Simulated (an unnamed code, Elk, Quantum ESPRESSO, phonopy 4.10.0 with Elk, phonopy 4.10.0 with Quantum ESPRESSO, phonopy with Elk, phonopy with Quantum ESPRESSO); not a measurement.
**GaC (P4/mmm once relaxed): modes at Γ in several programs**

Aim: the zone-centre modes of GaC (P4/mmm once relaxed) from the forces on displaced atoms, in more than one program.

Program: Quantum ESPRESSO 7.5. Level of theory: DFT LDA, scalar-relativistic, plane waves, JTH PAW pseudopotentials (first level). Results are calculated unless marked as measured.

Report form: the programs' logs are mostly left out.

The structure was built from a prototype and need not be the compound's stable phase.

## (1) Set-up

The structure is tetragonal, space group P4mm (No. 99). The conventional cell has a = 3.039 Å, b = 3.039 Å, c = 2.879 Å, α = 90.00°, β = 90.00°, γ = 90.00°. Nearest to Ga lie 4 C at 2.15 Å. C has 4 Ga at 2.15 Å nearest. Farther neighbours are not listed.

Structure file:

```cif
data_structure
_symmetry_space_group_name_H-M 'P 1'
_symmetry_Int_Tables_number 1
_cell_length_a 3.0394
_cell_length_b 3.0394
_cell_length_c 2.8795
_cell_angle_alpha 90.000
_cell_angle_beta 90.000
_cell_angle_gamma 90.000
_cell_volume 26.60
loop_
_atom_site_label
_atom_site_type_symbol
_atom_site_fract_x
_atom_site_fract_y
_atom_site_fract_z
_atom_site_occupancy
Ga1 Ga 0.00000 0.00000 0.12742 1
C2 C 0.50000 0.50000 0.16259 1
```

## (2) A first look

A cheap run with smearing and empty bands tells whether the crystal has a gap, which sets the smearing width and the k meshes later on.

This step: DFT LDA, scalar-relativistic, plane waves, PAW; PAW set soft_1 (unnamed code).

The input, input.yaml:

```yaml
crystal:
  lattice:
    - [3.03936, 0.0, 0.0]
    - [0.0, 3.03936, 0.0]
    - [0.0, 0.0, 2.87948]
  atoms:
    - { symbol: Ga, position: [0.0, 0.0, 0.127415] }
    - { symbol: C, position: [0.5, 0.5, 0.162585] }
kpoints:
  mp_grid: { grid: [6, 6, 6] }
hamiltonian:
  xc: lda
  pseudopotentials: { kind: paw, paw: { folder: soft_1 }, xc_functional: pbe }
scf:
  occupations: { method: gaussian, width: 0.1 }
output:
  forces: true
  stress: true
  eigenvalues: true
```

Run with:

```bash
> dft run input.yaml --threads 2 --pin off --max-ram 5120MiB --backend cpu --events-out ev --progress --plain --runs-dir out
```

Wall time 0.36 s (2 threads of AMD EPYC 9B45 (Zen 5), shared host); peak memory 0.32 GiB.

Numbers from this step:

```yaml
pressure: -12.84 GPa
volume_per_atom: 13.30 Å³
gap_on_the_k_mesh: 0 eV
```

No gap opens on this mesh, so smearing is kept; the start stands at -13 GPa.

## (3) Relaxing the cell, Quantum ESPRESSO LDA

A level has its own equilibrium cell, which is sought here; levels that aren't relaxed below take the first one's cell. Plane waves with JTH PAW potentials: the basis doesn't move with the atoms and converges with the cutoff.

This step: DFT LDA, scalar-relativistic, plane waves, JTH PAW pseudopotentials (Quantum ESPRESSO 7.5).

The input, relax.py:

```python
import os
import numpy as np
from ase.io import read, write
from ase.calculators.espresso import Espresso, EspressoProfile
from ase.constraints import FixSymmetry
from ase.optimize import BFGS
from ase.filters import FrechetCellFilter

def calculator(label):
    return Espresso(profile=EspressoProfile(command='mpirun -n 2 pw.x -nk 2', pseudo_dir=os.path.abspath('pseudo')), directory=label,
                    pseudopotentials={'Ga': 'Ga.upf', 'C': 'C.upf'}, kpts=(14, 14, 14),
                    input_data=dict(ecutwfc=68.0, ecutrho=340.0, occupations='smearing', smearing='fd', degauss=0.00735, conv_thr=1e-10,
                                    mixing_beta=0.7, electron_maxstep=200, tprnfor=True, tstress=True))

atoms = read('POSCAR')
atoms.set_constraint(FixSymmetry(atoms, symprec=1e-3))
atoms.calc = calculator('relax')
opt = BFGS(FrechetCellFilter(atoms), trajectory='relax.traj')
if not opt.run(fmax=0.002, steps=80):
    raise RuntimeError('relaxation not converged')
print('cell', atoms.cell.cellpar().round(4), 'volume per atom', round(atoms.get_volume() / len(atoms), 4))
```

The input, POSCAR:

```
Ga C 
 1.0000000000000000
     3.0393599999999998    0.0000000000000000    0.0000000000000000
     0.0000000000000000    3.0393599999999998    0.0000000000000000
     0.0000000000000000    0.0000000000000000    2.8794800000000000
 Ga  C  
   1   1
Direct
  0.0000000000000000  0.0000000000000000  0.1274150000000000
  0.5000000000000000  0.5000000000000000  0.1625850000000000
```

Run with:

```bash
> python relax.py
```

The steps of the relaxation:

| step | energy less that of the first step (eV) | largest force (eV/Å) | volume (Å³) |
| --- | --- | --- | --- |
| 1 | 0.0000 | 0.2298 | 26.60 |
| 2 | -0.0464 | 0.2077 | 26.01 |
| 3 | -0.1190 | 0.1114 | 23.73 |
| 4 | -0.1236 | 0.1177 | 24.01 |
| 5 | -0.1276 | 0.1090 | 24.04 |
| 6 | -0.1454 | 0.0361 | 23.79 |
| 7 | -0.1552 | 0.0399 | 23.23 |
| 8 | -0.1578 | 0.0474 | 22.97 |
| 9 | -0.1585 | 0.0413 | 22.82 |
| 10 | -0.1586 | 0.0417 | 22.81 |
| 11 | -0.1587 | 0.0362 | 22.78 |
| 12 | -0.1590 | 0.0200 | 22.76 |
| 13 | -0.1591 | 0.0045 | 22.76 |
| 14 | -0.1591 | 0.0002 | 22.77 |

| cell as run | before | after | change |
| --- | --- | --- | --- |
| a (Å) | 3.039 | 2.959 | -2.6 % |
| b (Å) | 3.039 | 2.959 | -2.6 % |
| c (Å) | 2.879 | 2.600 | -9.7 % |
| volume (Å³/atom) | 13.30 | 11.38 | -14.4 % |

The atoms that moved most (Å, as changes of fractional coordinates times the final cell):

| atom | dx | dy | dz | length |
| --- | --- | --- | --- | --- |
| Ga1 | 0.000 | 0.000 | 0.046 | 0.046 |
| C2 | 0.000 | 0.000 | -0.046 | 0.046 |

The relaxed structure:

```cif
data_structure
_symmetry_space_group_name_H-M 'P 1'
_symmetry_Int_Tables_number 1
_cell_length_a 2.9594
_cell_length_b 2.9594
_cell_length_c 2.5999
_cell_angle_alpha 90.000
_cell_angle_beta 90.000
_cell_angle_gamma 90.000
_cell_volume 22.77
loop_
_atom_site_label
_atom_site_type_symbol
_atom_site_fract_x
_atom_site_fract_y
_atom_site_fract_z
_atom_site_occupancy
Ga1 Ga 0.00000 0.00000 0.14498 1
C2 C 0.50000 0.50000 0.14502 1
```

Worked out from the results:

```
volume per atom : 11.38 Å³
```

The symmetry went from P4mm to P4/mmm, so the modes below belong to that structure, in the cell as given. The cutoff is raised for this step, since the stress converges more slowly than the forces and a low one would shrink the cell.

## (4) Displaced cells, Quantum ESPRESSO LDA (own cell)

At the zone centre all cells move alike, so single atoms of the unit cell are moved, by 0.03 Å along the few directions that symmetry leaves unlike.

The input, forces.py:

```python
import os
import numpy as np
from ase.io import read, write
from ase.calculators.espresso import Espresso, EspressoProfile
from glob import glob

def calculator(label):
    return Espresso(profile=EspressoProfile(command='mpirun -n 2 pw.x -nk 2', pseudo_dir=os.path.abspath('pseudo')), directory=label,
                    pseudopotentials={'Ga': 'Ga.upf', 'C': 'C.upf'}, kpts=(14, 14, 14),
                    input_data=dict(ecutwfc=50.0, ecutrho=250.0, occupations='smearing', smearing='fd', degauss=0.00735, conv_thr=1e-10,
                                    mixing_beta=0.7, electron_maxstep=200, tprnfor=True, tstress=False))

forces = []
for name in sorted(glob('POSCAR-*')):
    atoms = read(name, format='vasp')
    atoms.calc = calculator(name.replace('POSCAR', 'disp'))
    forces.append(atoms.get_forces())
    print(name, 'energy', round(atoms.get_potential_energy(), 6), 'eV  largest force', round(float(abs(forces[-1]).max()), 5), 'eV/A', flush=True)
np.save('forces.npy', np.array(forces))
```

The input, POSCAR:

```
Ga C 
 1.0000000000000000
     2.9593559000000003    0.0000000000000000    0.0000000000000000
     0.0000000000000000    2.9593559000000003    0.0000000000000000
     0.0000000000000000    0.0000000000000000    2.5998792000000006
 Ga  C  
   1   1
Direct
  0.0000000000000000  0.0000000000000000  0.1449775000000001
  0.5000000000000000  0.5000000000000000  0.1449775000000001
```

The input, displace.py:

```python
import phonopy
from phonopy.interface.calculator import read_crystal_structure, write_supercells_with_displacements

cell, info = read_crystal_structure('POSCAR', interface_mode='vasp')
ph = phonopy.Phonopy(cell, supercell_matrix=[1, 1, 1], primitive_matrix='P')
ph.generate_displacements(distance=0.03)
write_supercells_with_displacements('vasp', ph.supercell, ph.supercells_with_displacements)
ph.save('phonopy_disp.yaml')
print(len(ph.supercells_with_displacements), 'displaced supercells of', len(ph.supercell), 'atoms')
```

Run with:

```bash
> python displace.py
> python forces.py
```

The largest force component is 0.18 eV/Å. The forces are taken at 50 Ry, well under the cutoff of the relaxation, so they carry a larger basis error.

## (5) Force constants by phonopy, Quantum ESPRESSO LDA (own cell)

Forces over shifts give the constants, symmetry fills in the rest, and the drift of the forces is removed so that the acoustic modes vanish at Γ.

The input, phonons.py:

```python
import numpy as np
import phonopy

ph = phonopy.load('phonopy_disp.yaml', produce_fc=False, is_nac=False)
f = np.load('forces.npy')
ph.forces = f - f.mean(axis=1, keepdims=True)
ph.produce_force_constants()
ph.symmetrize_force_constants()
ph.run_qpoints([[0, 0, 0]])
print('THz', np.round(ph.qpoints.frequencies[0], 3))
ph.set_irreps([0, 0, 0], degeneracy_tolerance=0.05)
ph.show_irreps()
```

Run with:

```bash
> python phonons.py
```

Worked out from the results:

* highest optical zone-centre mode (no LO-TO term): 455.1 cm⁻¹
* lowest optical zone-centre mode: 222.1 cm⁻¹

No LO-TO term; unit eigenvectors of the mass-weighted matrix. The modes at Γ (shares of kinetic energy by element, %):

| mode | frequency (cm⁻¹) | Ga % | C % |
| --- | --- | --- | --- |
| 1 | 0.0 | 85 | 15 |
| 2 | 0.0 | 85 | 15 |
| 3 | 0.0 | 85 | 15 |
| 4 | 222.1 | 15 | 85 |
| 5 | 455.1 | 15 | 85 |
| 6 | 455.1 | 15 | 85 |

Displacements in mode 4 (222.1 cm⁻¹), the largest set to 1:
```
Ga1  0.00  0.00 -0.17
C2   0.00  0.00  1.00
```

Displacements in mode 5 (455.1 cm⁻¹), the largest set to 1:
```
Ga1 -0.17  0.00  0.00
C2   1.00  0.00  0.00
```

The lowest optical mode at Γ lies at 222 cm⁻¹.

## (6) Forces on displaced atoms, Elk LDA

An all-electron basis needs no pseudopotential; its forces carry a basis error. Each shift is made both ways, which removes forces left at rest.

This step: DFT LDA, all-electron LAPW, scalar-relativistic valence (Elk 11.2.3 (patched)).

The input, forces.py:

```python
import os
import numpy as np
from ase.io import read, write
from ase.calculators.elk import ELK, ElkProfile
from glob import glob

def calculator(label):
    return ELK(profile=ElkProfile(command='elk', sppath=os.path.abspath('species') + '/'), directory=label, tasks=[0], xctype=3, ngridk=np.array((14, 14, 16)),
               rgkmax=7.0, gmaxvr=14.0, lmaxo=8, lmaxapw=10, stype=3, swidth=0.00367, epspot=1e-8, epsengy=1e-6, maxscl=200, mixtype=3, nempty=6)

forces = []
for name in sorted(glob('POSCAR-*')):
    atoms = read(name, format='vasp')
    atoms.calc = calculator(name.replace('POSCAR', 'disp'))
    forces.append(atoms.get_forces())
    print(name, 'energy', round(atoms.get_potential_energy(), 6), 'eV  largest force', round(float(abs(forces[-1]).max()), 5), 'eV/A', flush=True)
np.save('forces.npy', np.array(forces))
```

POSCAR is that of step 4.

Changes to displace.py since step 4:

```diff
@@ -5,3 +5,3 @@
 ph = phonopy.Phonopy(cell, supercell_matrix=[1, 1, 1], primitive_matrix='P')
-ph.generate_displacements(distance=0.03)
+ph.generate_displacements(distance=0.03, is_plusminus=True)
 write_supercells_with_displacements('vasp', ph.supercell, ph.supercells_with_displacements)
```

Run with:

```bash
> python displace.py
> OMP_NUM_THREADS=2 python forces.py
```

Worked out from the results:

| Item | Value |
| --- | --- |
| net force left over, by displaced cell | 0, 0, 0, 0 eV/Å |

The largest force component is 0.18 eV/Å.

## (7) From forces to phonons, Elk LDA

phonons.py is that of step 5.

Run with:

```bash
> python phonons.py
```

Numbers from this step:

* highest optical zone-centre mode (no LO-TO term): 462.3 cm⁻¹
* lowest optical zone-centre mode: 221.1 cm⁻¹

No LO-TO term; unit eigenvectors of the mass-weighted matrix. Modes at Γ, with each element's share of the kinetic energy:

| mode | frequency (cm⁻¹) | Ga % | C % |
| --- | --- | --- | --- |
| 1 | 0.0 | 85 | 15 |
| 2 | 0.0 | 85 | 15 |
| 3 | 0.0 | 85 | 15 |
| 4 | 221.1 | 15 | 85 |
| 5 | 462.3 | 15 | 85 |
| 6 | 462.3 | 15 | 85 |

The highest optical mode goes from 455 cm⁻¹ in the first level to 462 cm⁻¹ in the same cell.

## (8) The two compared: Quantum ESPRESSO LDA JTH PAW 50 (own cell) and Elk LDA

Modes are matched by rank at each shared wavevector, so modes of unlike symmetry can be paired where their order differs.

Worked out from the results:

```yaml
root_mean_square_difference: 5.9 cm⁻¹
largest_difference: 7.19 cm⁻¹
```

Mode numbers are those of the first run; the acoustic modes at Γ are left out. Frequencies side by side, by row:

| q (reciprocal lattice) | mode | Quantum ESPRESSO LDA JTH PAW 50 (own cell) (cm⁻¹) | Elk LDA (cm⁻¹) |
| --- | --- | --- | --- |
| 0 0 0 | 4 | 222.1 | 221.1 |
| 0 0 0 | 5 | 455.1 | 462.3 |
| 0 0 0 | 6 | 455.1 | 462.3 |

The largest difference on the solved modes is 7.2 cm⁻¹, 1.6 % of the first level's highest frequency, between 455 and 462 cm⁻¹ as paired by rank.

## (9) All levels side by side

Results are set side by side.

Optical modes at the zone centre, no LO-TO term. Levels:

| level | volume (Å³/atom) | highest (cm⁻¹) | median (cm⁻¹) | lowest optical (cm⁻¹) | imaginary modes |
| --- | --- | --- | --- | --- | --- |
| Quantum ESPRESSO LDA JTH PAW 50 (own cell) | 11.38 | 455.1 | 455.1 | 222.1 | 0 |
| Elk LDA | 11.38 | 462.3 | 462.3 | 221.1 | 0 |

The highest mode spans 455.1 to 462.3 cm⁻¹ over the rows.

## (10) What came out

| Quantity | Value |
| --- | --- |
| space group after relaxation | P4/mmm |
| highest and lowest optical mode, Quantum ESPRESSO LDA JTH PAW 50 (own cell) | 455 and 222 cm⁻¹ |
| highest and lowest optical mode, Elk LDA | 462 and 221 cm⁻¹ |
| highest optical zone-centre mode (no LO-TO term) (first level) | 455.1 cm⁻¹ |

In words: With Quantum ESPRESSO LDA the optical modes of GaC at the zone centre run from 222 to 455 cm⁻¹, so it is stable at Γ. In the first level's cell, Elk LDA misses Quantum ESPRESSO LDA JTH PAW 50 by 1.3 % of its highest frequency (root mean square). Elk is the one all-electron program here; Quantum ESPRESSO LDA JTH PAW 50 (own cell) comes nearest to it, within 1.3 %. The levels ran on unlike k meshes (14×14×14 and 14×14×16), which enters the differences in a metal. Where modes are paired by rank, a crossing of modes can hide larger changes than these shares show. No row of the table has an imaginary mode at the zone centre; other wavevectors were not solved. These are harmonic frequencies at zero temperature: anharmonic shifts and linewidths and thermal expansion are left out. In a metal the frequencies hang on the k mesh and the smearing, most of all near Kohn anomalies. The runs are without spin polarisation, although the cell has an odd electron count or an open d or f shell, so a magnetic state was not tested. The unnamed code's run uses PAW files made for PBE under another functional. The structure is a hypothetical one, built on a prototype. The electrons are smeared by 0.1 eV in the forces, which acts like an electron temperature; in a metal or semimetal, modes can move by several per cent with it and with the k mesh.

[Host names and launcher messages were left out of these logs when they were recorded.]

[Logs are printed without paths, hosts, clocks, repeated set-up lines and the standing remarks that a program may print on its own settings, such as how far it seeks lower states.]

[Hosts, paths, dates, database ids (printed as entryN), source tags and the programs' standing remarks are cut or masked in the printed files.]
